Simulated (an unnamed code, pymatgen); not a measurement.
# K3Al: diffraction from a script

Wanted: positions, intensities and indices of the lines of K3Al. A made-up structure: cell and coordinates come from a PBE relaxation of a made-up starting structure.

Library: pymatgen 2026.9.24; kinematic powder X-ray diffraction, neutral independent atoms without anomalous dispersion, Lorentz-polarisation factor of an unpolarised beam without monochromator. For the neutron runs: kinematic powder neutron diffraction, constant wavelength, bound coherent scattering lengths of natural elements, Lorentz factor 1/(sin² θ cos θ), nuclear scattering alone.

## Run 1: X-rays of λ = 0.8266 Å

Contents of sample.cif:

```cif
data_sample
_cell_length_a 8.26152
_cell_length_b 8.26152
_cell_length_c 6.51783
_cell_angle_alpha 90.0000
_cell_angle_beta 90.0000
_cell_angle_gamma 120.0000
_space_group_name_H-M_alt 'P6_3/mmc'
_space_group_IT_number 194
loop_
_space_group_symop_operation_xyz
  'x,y,z'
  '-x,-y,-z'
  'x-y,x,z+1/2'
  '-x+y,-x,-z+1/2'
  '-y,x-y,z'
  'y,-x+y,-z'
  '-x,-y,z+1/2'
  'x,y,-z+1/2'
  '-x+y,-x,z'
  'x-y,x,-z'
  'y,-x+y,z+1/2'
  '-y,x-y,-z+1/2'
  '-y,-x,-z+1/2'
  'y,x,z+1/2'
  '-x,-x+y,-z'
  'x,x-y,z'
  '-x+y,y,-z+1/2'
  'x-y,-y,z+1/2'
  'y,x,-z'
  '-y,-x,z'
  'x,x-y,-z+1/2'
  '-x,-x+y,z+1/2'
  'x-y,-y,-z'
  '-x+y,y,z'
loop_
_atom_site_label
_atom_site_type_symbol
_atom_site_fract_x
_atom_site_fract_y
_atom_site_fract_z
_atom_site_occupancy
  K1 K 0.17962 0.35924 0.250000 1
  Al1 Al 0.333333 0.666667 0.750000 1
```

run.py:

```python
from pymatgen.analysis.diffraction.xrd import XRDCalculator
from pymatgen.io.cif import CifParser

s = CifParser("sample.cif", occupancy_tolerance=1.01).parse_structures(primitive=False)[0]
print(s.composition.formula, "|", len(s), "sites | density %.3f g/cm^3" % s.density)
calc = XRDCalculator(wavelength=0.8266)
pat = calc.get_pattern(s, two_theta_range=(2, 30))
print("2theta      d       I   hkl x multiplicity")
for tt, d, i, hkls in zip(pat.x, pat.d_hkls, pat.y, pat.hkls):
    if i >= 1:
        print("%7.3f %7.4f %7.2f  " % (tt, d, i) + " ".join("(" + " ".join(map(str, h["hkl"])) + ")x%d" % h["multiplicity"] for h in hkls))
```

```console
$ python run.py
```

```text
K6 Al2 | 8 sites | density 1.244 g/cm^3
2theta      d       I   hkl x multiplicity
  9.842  4.8183    6.36  (1 0 -1 1)x12
 13.269  3.5773   23.76  (2 0 -2 0)x6
 14.572  3.2589   25.78  (0 0 0 2)x2
 15.146  3.1360  100.00  (2 0 -2 1)x12
 17.583  2.7042    3.37  (3 -1 -2 0)x12
 19.757  2.4091   15.81  (2 0 -2 2)x12
 21.268  2.2397    3.54  (3 0 -3 1)x12
 22.910  2.0811    2.95  (3 -1 -2 2)x24
 23.087  2.0654   18.02  (4 -2 -2 0)x6
 25.720  1.8570   21.05  (2 0 -2 3)x12
 26.720  1.7887    2.64  (4 0 -4 0)x6
 27.409  1.7445   21.04  (4 -2 -2 2)x12
 27.727  1.7249   14.72  (4 0 -4 1)x12
 29.168  1.6414    1.15  (5 -2 -3 0)x12
 29.386  1.6295    3.19  (0 0 0 4)x2
 29.824  1.6061    1.20  (3 0 -3 3)x12
```

Time and hardware: 0.78 s on 4 threads of AMD EPYC 9B45 (Zen 5), with other jobs on the host, peak memory 0.19 GiB.

16 lines are printed; the strongest is 201 at 15.15° (d = 3.136 Å).

## Run 2: neutrons of λ = 1.5402 Å

File run.py:

```python
from pymatgen.analysis.diffraction.neutron import NDCalculator
from pymatgen.core import Lattice, Structure

s = Structure.from_spacegroup(
    "P6_3/mmc", Lattice.hexagonal(8.26152, 6.51783),
    ["K", "Al"],
    [[0.17962, 0.35924, 0.25],
     [1/3, 2/3, 0.75]], tol=1e-3)
print(s.composition.formula, "|", len(s), "sites | density %.3f g/cm^3" % s.density)
calc = NDCalculator(wavelength=1.5402)
pat = calc.get_pattern(s, two_theta_range=(0, 45))
print("two_theta,d_spacing,intensity,reflections")
for tt, d, i, hkls in zip(pat.x, pat.d_hkls, pat.y, pat.hkls):
    if i < 1:
        continue
    print(f"{tt:.3f},{d:.4f},{i:.2f}," + " ".join("(" + " ".join(map(str, h["hkl"])) + ")x%d" % h["multiplicity"] for h in hkls))
```

```console
$ python run.py
```

```text
K6 Al2 | 8 sites | density 1.244 g/cm^3
two_theta,d_spacing,intensity,reflections
12.358,7.1547,1.40,(1 0 -1 0)x6
18.394,4.8183,1.01,(1 0 -1 1)x12
24.863,3.5773,21.64,(2 0 -2 0)x6
27.337,3.2589,24.96,(0 0 0 2)x2
28.430,3.1360,100.00,(2 0 -2 1)x12
33.091,2.7042,2.14,(3 -1 -2 0)x12
37.285,2.4091,20.23,(2 0 -2 2)x12
40.223,2.2397,4.28,(3 0 -3 1)x12
43.438,2.0811,2.61,(3 -1 -2 2)x24
43.784,2.0654,27.87,(4 -2 -2 0)x6
```

Time and hardware: 0.77 s on 4 threads of AMD EPYC 9B45 (Zen 5), on a shared host, peak memory 0.19 GiB.

10 lines are printed; the strongest is 201 at 28.43° (d = 3.136 Å).

**Reading.** The cell of run 1 is hexagonal, P6_3/mmc. In the true structure no condition holds for general hkl: the lattice is primitive. Further conditions: hhl: l=2n (conditions on zones mark glide planes, those on rows screw axes). Absences alone leave P31c, P-31c, P6_3mc, P-62c and P6_3/mmc; intensities must choose among them. pymatgen writes hexagonal indices with four numbers and prints one member of each family of equal d, which need not be the member that the centring allows; its multiplicities count absent members too.

[Logs are printed without paths, hosts, clocks, repeated set-up lines and the standing remarks that a program may print on its own settings, such as how far it seeks lower states.]

[A formula made up here can match a known compound.]
